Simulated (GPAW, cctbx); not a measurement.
# How far are the atoms of CsScCo4 from free atoms?

Question: by how much does bonding change the X-ray structure factors of CsScCo4, how firmly does DFT give the change, and what does a routine refinement make of it?

The start was made by putting kin elements into a known structure type; the compound need not exist, or be stable, in this form. All numbers below are calculated.

### 1. Relax the structure

The density hangs on the geometry, so cell and atoms are relaxed first, with the symmetry held. The cutoff is set higher than for the density because stress converges slowly with plane waves.

Settings: GPAW 26.7.0, PBE, 570 eV, 4×4×4 k-points, Fermi–Dirac width 0.1 eV, spin-polarised, BFGS to 0.03 eV/Å.

```text
cell
1.0
     0.000000000    4.103500000    4.103500000
     4.103500000    0.000000000    4.103500000
     4.103500000    4.103500000    0.000000000
Cs Co Sc
1 4 1
Direct
0.250000000 0.250000000 0.250000000
0.627700000 0.627700000 0.627700000
0.116900000 0.627700000 0.627700000
0.627700000 0.116900000 0.627700000
0.627700000 0.627700000 0.116900000
0.000000000 0.000000000 0.000000000
```

```console
$ OMP_NUM_THREADS=1 mpirun -n 4 gpaw python run.py > gpaw.log
```

```text
BFGS:    0      -32.158972        2.020961
BFGS:    1      -32.330024        1.974163
BFGS:    2      -33.141628        1.693697
BFGS:    3      -33.798582        1.323770
...
BFGS:    8      -34.564223        0.289260
BFGS:    9      -34.601905        0.046953
BFGS:   10      -34.602415        0.003027
cell  5.1085 5.1085 5.1085  60.00 60.00 60.00
volume 94.269 A^3, largest force 0.002 eV/A, largest stress 0.03 GPa
```

The cell moved far, while the k-mesh and basis were chosen for the start, so the final shape may be somewhat biased.

After 10 steps the volume has changed by -31.8 % and the energy by -2.443 eV; the largest stress left is 0.03 GPa. It took 2.9 min on 4 cores of Arm Neoverse V2 (shared host), peak memory 1.2 GiB.

Relaxed structure: F-43m (no. 216), a = 7.2245 Å, b = 7.2245 Å, c = 7.2245 Å, α = 90.00°, β = 90.00°, γ = 90.00°.

| atom | mult. | x | y | z |
| --- | --- | --- | --- | --- |
| Cs1 | 4 | 1/4 | 1/4 | 3/4 |
| Co1 | 16 | 0.1271 | 0.8729 | 0.6271 |
| Sc1 | 4 | 0 | 0 | 0 |

### 2. Density and charge transfer

X-rays see the whole electron density, so the PAW density is rebuilt with its core regions. Subtracting spherical free atoms from the same code cancels the cores and leaves the deformation density Δρ, the part due to bonding.

Settings: PBE, 450 eV, 6×6×6 k-points, Fermi–Dirac width 0.1 eV, spin-polarised; primitive cell of 6 atoms.

```console
$ OMP_NUM_THREADS=1 mpirun -n 4 gpaw python run.py > gpaw.log
```

```text
|iter:   1|       0s |  -36.542597 | +0.59 |       |  +8.0361|
|iter:   2|       1s |  -34.963629 | -0.78 | -0.76 |  +7.8362|
|iter:   3|       2s |  -33.983178 | -1.17 | -0.93 |  +7.3654|
...
|iter:  13|      14s |  -33.747362c| -6.37 | -4.08c|  +4.3973|
|iter:  14|      15s |  -33.747373c| -7.28 | -4.58c|  +4.3973|
|iter:  15|      16s |  -33.747369c| -7.91c| -5.05c|  +4.3975|
```

```text
grid (50, 50, 50)  electrons 184.000  moved by bonding 0.901 e
deformation density beyond 0.5 A of the nuclei: max 0.157, min -0.149 e/A^3
atom        x       y       z   Voronoi charge  moment
Cs1    0.7500  0.7500  0.7500      0.402      -0.01
Co2    0.3729  0.8812  0.3729     -0.155       1.32
Co3    0.3729  0.3729  0.8812     -0.155       1.32
Co4    0.8812  0.3729  0.3729     -0.155       1.32
Co5    0.3729  0.3729  0.3729     -0.155       1.32
Sc6    0.0000  0.0000  0.0000      0.218      -0.31
mean inner potential of superposed free atoms 25.703 V
total magnetic moment 4.397 muB
```

Deformation density in a plane through the shortest contact of the Co atom at the origin, in 0.01 e/Å³ (clipped at ±99); x from -1.6 to 4.1 Å, y from 2.4 down to -2.4 Å:

```text
 -2  -2  -1   0   1   2   7   .   .   7   2   1   0  -1  -2  -2
 -2  -2  -1   0   0   1   8   .   .   7   2   0   0  -1  -2  -2
 -1  -1  -1   0   1   1   0  -1  -1   0   1   1   0  -1  -1  -1
  0   0   0   0   1   2   2   1   1   2   2   1   0   0   0   0
  1   2   1   2   2   1   1   3   3   1   1   2   2   1   2   1
  2   2   2   7   .   1  -2   1   2  -2   1   .   7   2   2   2
  2   2   0   3   .   .  -1   2   2  -1   .   .   2   0   2   2
  1   3   0  -1   .  13   2   1   1   2  13   .  -1   0   3   1
  3   3   2   1   2   3   1   1   1   1   3   2   1   2   3   3
  2   1   2   3   2   1   0   0   0   0   1   2   3   2   1   2
 -1  -2   0   2   2   1   0  -1  -1   0   1   2   2   0  -2  -1
  .   .   7   2   0   0  -1  -2  -2  -1   0   0   2   7   .   .
  .   .  10   2   0   0  -1  -2  -2  -1   0   0   2  11   .   .
```

Atoms in or within 0.15 Å of the plane: Co (0.0, 0.0), Co (-1.3, -2.2), Co (1.3, 2.2), Co (3.8, -2.2), Co (2.5, 0.0) Å. Dots mark points within about 0.45 Å of a nucleus; large values next to them are atomic features.

Co gains most (-0.15 e) and Cs loses most (+0.40 e), as electronegativity suggests. Along the shortest contact from the Co atom at the map's origin, Co–Co at 2.51 Å, Δρ is +0.02 e/Å³ at the midpoint: little piles up between the atoms. At the midpoints of other shortest contacts it is +0.01 (Co–Sc, 2.99 Å), -0.01 (Cs–Co, 3.00 Å) and -0.02 (Cs–Sc, 3.13 Å) e/Å³. Point values carry grid noise of about 0.01 e/Å³. The cell's moment is 4.40 μB; the largest inside an atomic sphere is 1.32 μB. The run needed 15 iterations, 23 s.

### 3. Structure factors

The Fourier components of Δρ, added to those of the free atoms, give the static X-ray structure factors; the Mott–Bethe relation turns them into the Fourier components V of the potential that fast electrons feel.

```text
static structure factors of the conventional cell: F in electrons, V (Mott-Bethe) in volts
   h  k  l      d  |F| table  |F| free   |F| DFT   change   |V| free  |V| DFT  change %
   1  1  1  4.1711    82.124    82.144    81.694   -0.450     1.245    1.513     21.5
   0  2  0  3.6122   133.952   134.015   133.568   -0.447     2.097    2.168      3.4
   0  2  2  2.5542   237.963   237.917   237.272   -0.645     5.264    5.315      1.0
   1  3  1  2.1783   328.356   327.575   327.642    0.067     6.535    6.533     -0.0
   2  2  2  2.0855   333.608   331.977   332.094    0.116     6.403    6.398     -0.1
   0  4  0  1.8061    86.474    84.601    84.291   -0.310     1.698    1.710      0.7
   1  3  3  1.6574    81.096    81.132    81.012   -0.120     0.975    0.979      0.5
   0  4  2  1.6154    93.634    93.753    93.612   -0.141     0.984    0.989      0.5
   2  4  2  1.4747   190.114   190.173   190.356    0.183     3.023    3.018     -0.2
   1  5  1  1.3904   268.944   268.510   268.412   -0.098     4.185    4.187      0.1
   3  3  3  1.3904   262.718   262.299   261.949   -0.350     4.123    4.132      0.2
   0  4  4  1.2771   414.178   413.602   413.814    0.213     6.369    6.365     -0.1
   1  5  3  1.2212    60.378    60.306    60.434    0.128     0.519    0.515     -0.7
   2  4  4  1.2041    96.636    96.470    96.690    0.220     0.894    0.890     -0.4
```

The largest X-ray change is -0.65 e on 022, 0.3 % of |F|. For electrons V goes as (Z − F)/g², so a change of F counts against Z − F, which is small at low angle and wherever the atoms' terms cancel: |V| of 111 moves by +21.5 % (1.25 to 1.51 V) against -0.5 % in |F|. The last three rows still change by up to 0.22 e; the table stops while the angles are still low. The tabulated Hartree–Fock atoms differ from the free DFT atoms by up to 1.87 e, so the choice of reference atom matters too.

### 4. The functional ladder

The same geometry is run with other functionals, to see whether the bonding signal is larger than the spread between approximations. Free atoms are LDA for LDA and PBE otherwise; meta-GGAs and hybrids keep PBE cores. Any other changed setting is in the row's label.

```csv
run,ΔF 022 (e),ΔF 111 (e),ΔF 020 (e),q(Co) (e),moved (e),time
PBE,-0.645,-0.450,-0.447,-0.155,0.901,23 s
LDA,-0.656,-0.416,-0.399,-0.156,0.849,22 s
r2SCAN,-0.590,-0.484,-0.433,-0.157,1.302,72 s
PBE 150 eV (unsound),-1.171,-0.243,-0.253,-0.153,4.061,8.8 s
```

At the base's settings ΔF(022) spans -0.656 to -0.590 e, a spread of 10 % of the PBE value; over the three listed reflections the spread is at most 15 %, so sign and size hold across the functionals. The magnetic state differs between the runs (cell moments PBE 4.40, LDA 4.19, r2SCAN 5.11 μB), and that enters the spread. The run marked unsound (cutoff far too low) misses ΔF(022) by 0.526 e. Times are from shared hosts.

### 5. What a spherical-atom refinement makes of it

Routine crystallography fits spherical atoms. To see the bias, intensities are simulated from tabulated atoms plus the DFT change ΔF, so that bonding alone can misfit (6182 reflections of the full sphere, merged to the counts below, to 0.4 Å, 1 % proportional noise plus counting noise, assumed isotropic U as listed, Δρ smeared by the mean U) and refined with cctbx over different ranges.

| range | data | R1 | GooF | U Cs1 (true 0.0067) | U Co1 (true 0.0087) | U Sc1 (true 0.0095) | largest shift (Å) | Δρ max, min (e/Å³) |
| --- | --- | --- | --- | --- | --- | --- | --- | --- |
| all data | 357 | 0.0031 | 1.02 | 0.0067 | 0.0087 | 0.0095 | 0.0001 | 0.14, -0.23 |
| low resolution, d > 0.84 | 51 | 0.0026 | 1.19 | 0.0067 | 0.0087 | 0.0096 | 0.0001 | 0.06, -0.08 |
| high order, d < 0.75 | 289 | 0.0035 | 1.00 | 0.0067 | 0.0087 | 0.0095 | 0.0000 | 0.13, -0.23 |
| occupancies free, d > 0.7 | 81 | 0.0025 | 1.15 | 0.0067 | 0.0087 | 0.0098 | 0.0001 | 0.07, -0.09 |

With all data GooF is 1.02, so at this noise the bonding hardly shows; the top residual peak, near noise level, lies 1.39 Å from Co and 1.39 Å from Co, between them. No U is off by more than 3 s.u. at low resolution. With Cs1 held at 1 and the scale free, the other occupancies refine to Co1 1.000(0.002) and Sc1 1.004(0.003), within three s.u. of full.

### 6. Answer

Bonding moves 0.90 e in the primitive cell of CsScCo4 and changes the structure factors of the conventional cell in the table above by at most 0.65 e (022, 0.3 %), and among reflections above 2 % of the strongest by up to 0.5 % (111). The shortest bond, Co–Co, has Δρ = +0.02 e/Å³ at its midpoint. At the base's settings ΔF(022) spans -0.656 to -0.590 e, a spread of 10 % of the PBE value; over the three listed reflections the spread is at most 15 %, so sign and size hold across the functionals. With all data GooF is 1.02, so at this noise the bonding hardly shows. Limits: static density, frozen cores, no spin–orbit coupling; a ferromagnetic start is the only order tried, and the real ground state may be antiferromagnetic or insulating.

[Outputs are excerpts: Python notices, other lines and further rows are left out; steps that failed or that the build refused (PBEsol, TPSS) are not shown.]

[Logs are printed without paths, hosts, clocks, repeated set-up lines and the standing remarks that a program may print on its own settings, such as how far it seeks lower states.]
